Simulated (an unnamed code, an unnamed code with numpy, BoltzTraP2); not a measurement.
# RbCuBr2 (invented, started as alpha-NaFeO2): band edges, effective masses and transport, part 4 of 4

How do electrons and holes move in RbCuBr2 (invented, started as alpha-NaFeO2)? Find the band edges, their curvature and the transport coefficients against doping.

unnamed code; DFT PBE, scalar-relativistic, plane waves, PAW.

So far, gap on the ground-state mesh (eV): step 2 (a first look on a coarse mesh) 1.14; step 3 (relaxing cell and atoms) 1.05; step 4 (relaxing cell and atoms, k-mesh 9×9×9, smearing width 0.02 eV) 1.05; step 7 (k-mesh 9×9×9, smearing width 0.01 eV, other band count) 1.05. Also hole density-of-states mass at 300 K (m_e): step 8 (transport from the interpolated bands) 8.17.

## 9. BoltzTraP2 (continued)

Resolved: 1.6 or more steps of the interpolation mesh to the thermal or Fermi wavevector, and some 400 points in the thermal shell; interpolated between the rows of .condtens and .halltens to the stated doping; y agrees with x. Transport, by row:

| T (K) | doping (cm^-3, + holes) | mu - E_VBM (eV) | S x (uV/K) | S z (uV/K) | sigma/tau x (1/(Ω m s)) | sigma/tau z (1/(Ω m s)) | kappa_e/tau x (W/(m K s)) | kappa_e/tau z (W/(m K s)) | R_H xyz, B along z (cm³/C) | resolved by the mesh |
| --- | --- | --- | --- | --- | --- | --- | --- | --- | --- | --- |
| 300 | -1.00e21 | 1.962 | -15.4 | -5.1 | 5.67e19 | 3.99e19 | 4.20e14 | 2.89e14 | -0.00622 | yes |
| 300 | -3.00e20 | 1.529 | -17.8 | -20.2 | 2.29e19 | 1.88e19 | 1.66e14 | 1.36e14 | -0.0208 | yes |
| 300 | -1.00e20 | 1.296 | -42.6 | -43.2 | 8.76e18 | 7.51e18 | 6.03e13 | 5.26e13 | -0.0622 | yes |
| 300 | -3.00e19 | 1.159 | -88 | -87.9 | 2.82e18 | 2.43e18 | 1.84e13 | 1.59e13 | -0.207 | no |
| 300 | -1.00e19 | 1.093 | -155.7 | -153.2 | 9.61e17 | 8.38e17 | 5.80e12 | 5.08e12 | -0.622 | no |
| 300 | -1.00e18 | 1.014 | -337.1 | -337.9 | 9.68e16 | 8.45e16 | 5.54e11 | 4.63e11 | -6.25 | no |
| 300 | 1.00e18 | 0.1651 | 772.9 | 735.1 | 8.83e15 | 1.54e15 | 4.16e10 | 6.88e9 | 7.99 | yes |
| 300 | 1.00e19 | 0.1055 | 574.8 | 537 | 8.82e16 | 1.53e16 | 4.15e11 | 6.87e10 | 0.798 | yes |
| 300 | 3.00e19 | 0.0769 | 480.7 | 443 | 2.64e17 | 4.56e16 | 1.24e12 | 2.05e11 | 0.266 | yes |
| 300 | 1.00e20 | 0.0451 | 378.9 | 341.5 | 8.70e17 | 1.48e17 | 4.06e12 | 6.74e11 | 0.0794 | yes |
| 300 | 3.00e20 | 0.0148 | 289.1 | 252.7 | 2.54e18 | 4.18e17 | 1.16e13 | 1.94e12 | 0.0261 | yes |
| 300 | 1.00e21 | -0.0219 | 197.6 | 165.6 | 7.78e18 | 1.16e18 | 3.37e13 | 5.79e12 | 0.00752 | yes |
| 600 | -1.00e21 | 1.955 | -22.7 | -9.6 | 5.65e19 | 3.90e19 | 8.16e14 | 5.20e14 | -0.00622 | yes |
| 600 | -3.00e20 | 1.523 | -43.8 | -40.5 | 2.26e19 | 1.85e19 | 3.18e14 | 2.57e14 | -0.0209 | yes |
| 600 | -1.00e20 | 1.286 | -83 | -80.7 | 8.54e18 | 7.33e18 | 1.13e14 | 9.47e13 | -0.0628 | yes |
| 600 | -3.00e19 | 1.139 | -152.7 | -152.1 | 2.73e18 | 2.36e18 | 3.28e13 | 2.80e13 | -0.208 | yes |
| 600 | -1.00e19 | 1.054 | -235.2 | -234.2 | 9.30e17 | 8.05e17 | 1.06e13 | 9.08e12 | -0.624 | yes |
| 600 | -1.00e18 | 0.9221 | -427.5 | -426.5 | 9.38e16 | 8.14e16 | 1.03e12 | 8.88e11 | -6.24 | yes |
| 600 | 1.00e18 | 0.4043 | 843.8 | 839.4 | 5.28e15 | 7.91e14 | 3.33e10 | 1.57e10 | 8.48 | yes |
| 600 | 1.00e19 | 0.2852 | 647.1 | 651 | 5.27e16 | 7.87e15 | 2.19e11 | 5.93e10 | 0.859 | yes |
| 600 | 3.00e19 | 0.2283 | 552.5 | 556.5 | 1.58e17 | 2.36e16 | 6.54e11 | 1.76e11 | 0.286 | yes |
| 600 | 1.00e20 | 0.1657 | 448.8 | 453.3 | 5.24e17 | 7.80e16 | 2.17e12 | 5.82e11 | 0.0857 | yes |
| 600 | 3.00e20 | 0.1079 | 354.4 | 360.1 | 1.55e18 | 2.30e17 | 6.41e12 | 1.72e12 | 0.0284 | yes |
| 600 | 1.00e21 | 0.0423 | 251.3 | 260.9 | 4.95e18 | 7.24e17 | 2.03e13 | 5.50e12 | 0.00839 | yes |
| 900 | -1.00e21 | 1.945 | -33.9 | -12.2 | 5.57e19 | 3.75e19 | 1.18e15 | 6.79e14 | -0.00627 | yes |
| 900 | -3.00e20 | 1.512 | -65.2 | -59.6 | 2.23e19 | 1.80e19 | 4.51e14 | 3.52e14 | -0.021 | yes |
| 900 | -1.00e20 | 1.269 | -117.7 | -113.9 | 8.34e18 | 7.08e18 | 1.56e14 | 1.28e14 | -0.0629 | yes |
| 900 | -3.00e19 | 1.105 | -199.4 | -197 | 2.64e18 | 2.27e18 | 4.59e13 | 3.80e13 | -0.209 | yes |
| 900 | -1.00e19 | 0.9975 | -286.5 | -284.5 | 8.97e17 | 7.72e17 | 1.51e13 | 1.26e13 | -0.626 | yes |
| 900 | -1.00e18 | 0.8182 | -464 | -467.7 | 1.03e17 | 8.81e16 | 2.66e12 | 1.57e12 | -5.48 | yes |
| 900 | 1.00e18 | 0.6502 | -266 | -561.3 | 1.61e16 | 1.09e16 | 6.49e12 | 1.46e12 | -25.6 | yes |
| 900 | 1.00e19 | 0.4813 | 614.4 | 430 | 3.76e16 | 6.94e15 | 2.83e12 | 2.09e12 | 0.358 | yes |
| 900 | 3.00e19 | 0.3961 | 568.5 | 560.5 | 1.09e17 | 1.76e16 | 1.32e12 | 9.16e11 | 0.305 | yes |
| 900 | 1.00e20 | 0.3024 | 470.4 | 487.7 | 3.60e17 | 5.74e16 | 1.57e12 | 6.15e11 | 0.0982 | yes |
| 900 | 3.00e20 | 0.2163 | 376 | 396.1 | 1.07e18 | 1.70e17 | 3.93e12 | 1.17e12 | 0.0329 | yes |
| 900 | 1.00e21 | 0.1198 | 271.4 | 293.5 | 3.45e18 | 5.52e17 | 1.24e13 | 3.54e12 | 0.00984 | yes |

Where its mesh resolves the carriers it lies within 3 µV/K of the own sums, in the mean over directions.

## 10. Outcome

```
gap                                                      : 1.049 eV, indirect
valence-band maximum                                     : T
conduction-band minimum                                  : Γ
electron masses (mₑ)                                     : 0.282, 0.283, 0.317
hole masses along [100], from the top branch down (mₑ)   : 3.2, 0.795
hole masses along [001], from the top branch down (mₑ)   : 5.67, 5.67
Seebeck coefficient at 300 K, n-type 1e19 cm⁻³ (x, y, z) : -155, -155, -154 µV/K
Seebeck coefficient at 300 K, p-type 1e19 cm⁻³ (x, y, z) : 576, 576, 538 µV/K
```

**Reading.** RbCuBr2 (invented, started as alpha-NaFeO2) has an indirect gap of 1.05 eV at this level, from T to Γ, with conductivity masses of 0.29 mₑ (from the curvature) for electrons and 4.4 mₑ (thermal average) for holes. The conduction valley is nearly isotropic. The valence top is 2-fold degenerate, so holes have several branches whose masses depend on direction. At 1e20 cm⁻³ and 300 K the power factor over τ is larger for holes, by a factor of 6; equal relaxation times are assumed, which favours heavy bands. At low doping and high temperature, carriers excited across this gap cut the Seebeck coefficient and raise the Lorenz number. BoltzTraP2 and the finer own interpolation differ by 0 µV/K in the median over 32 shared points, 3 at most. Between 1e17 and 1e18 cm⁻³ the Seebeck coefficient of holes falls by 198 µV/K, the (k/e) ln 10 = 198 µV/K a decade of a non-degenerate gas. At 300 K and 1e18 cm⁻³ the holes give a Lorenz number of 1.54e-8 V²/K², against 1.86e-8 for one parabolic band: bands that are flat along one direction or narrow against kT pull it down (1.49e-8 in two dimensions). Holes this heavy tend to trap themselves as small polarons, for which band transport fails. Semilocal functionals usually give gaps that are too small, and light masses that are too light along with them. Spin–orbit coupling is left out, which can shift and split bands of the heavier elements. The structure was built on a prototype and is not known to exist; its stability against other structures was not tested. The strained cells run in the unnamed code gave a negative elastic constant or turned metallic, so no strain derivatives are taken from them. A zone-centre mode is imaginary: this structure is unstable and would distort. An elastic constant combination is negative: this structure is mechanically unstable.

Measured cost of this study's runs, whether or not they are used above (RbCuBr2, 4 atoms), all on 2 threads of Intel Xeon 6975P-C (Granite Rapids), shared host:

| program | run | level | k-mesh | cutoff | dense mesh | runs | wall time |
| --- | --- | --- | --- | --- | --- | --- | --- |
| unnamed code | SCF | PBE | 6×6×6 | 420 eV | – | 1 | 1.5 s |
| unnamed code | cell relaxation | PBE | 6×6×6 to 9×9×9 | 420 eV | – | 3 | 8.3 to 25 s each |
| unnamed code | SCF, dense-mesh levels and bands, from a saved state | PBE | 9×9×9 | 420 eV | 18×18×18 | 1 | 19 s |
| unnamed code | SCF and states at listed k-points, from a saved state | PBE | 9×9×9 | 420 eV | – | 1 | 7.7 s |
| BoltzTraP2 | BoltzTraP2 interpolation and integration | PBE | – | – | 18×18×18 | 1 | 5.2 s |
| unnamed code | relaxation of atoms and states at listed k-points | PBE | 6×6×6 | 420 eV | – | 6 | 3.4 to 16 s each |
| unnamed code | relaxation of atoms | PBE | 6×6×6 | 420 eV | – | 1 | 3 s |
| unnamed code | DFPT phonons | PBE | 9×9×9 | 420 eV | – | 1 | 5 min |
| unnamed code | SCF | PBE, spin-orbit | 9×9×9 | 420 eV | – | 1 | 28 s |
| unnamed code | SCF | PBE+U, spin-orbit | 9×9×9 | 420 eV | – | 1 | 50 s |
| unnamed code | SCF, dense-mesh levels and bands, from a saved state | PBE, spin-orbit | 9×9×9 | 420 eV | 18×18×18 | 1 | 3.9 min |
| unnamed code | SCF and states at listed k-points, from a saved state | PBE, spin-orbit | 9×9×9 | 420 eV | – | 1 | 83 s |
| BoltzTraP2 | BoltzTraP2 interpolation and integration | PBE, spin-orbit | – | – | 18×18×18 | 1 | 9.6 s |
| unnamed code | SCF | BLYP | 9×9×9 | 420 eV | – | 1 | 4.5 s |
| unnamed code | SCF, dense-mesh levels and bands, from a saved state | BLYP | 9×9×9 | 420 eV | 18×18×18 | 1 | 22 s |
| unnamed code | SCF and states at listed k-points, from a saved state | BLYP | 9×9×9 | 420 eV | – | 1 | 8.3 s |
| BoltzTraP2 | BoltzTraP2 interpolation and integration | BLYP | – | – | 18×18×18 | 1 | 4.7 s |

[Launcher and loader lines and one remark on files are left out of these logs.]

[Logs are printed without paths, hosts, clocks, repeated set-up lines and the standing remarks that a program may print on its own settings, such as how far it seeks lower states.]

[Hosts, paths, dates, database ids (printed as entryN), source tags and the programs' standing remarks are cut or masked in the printed files.]
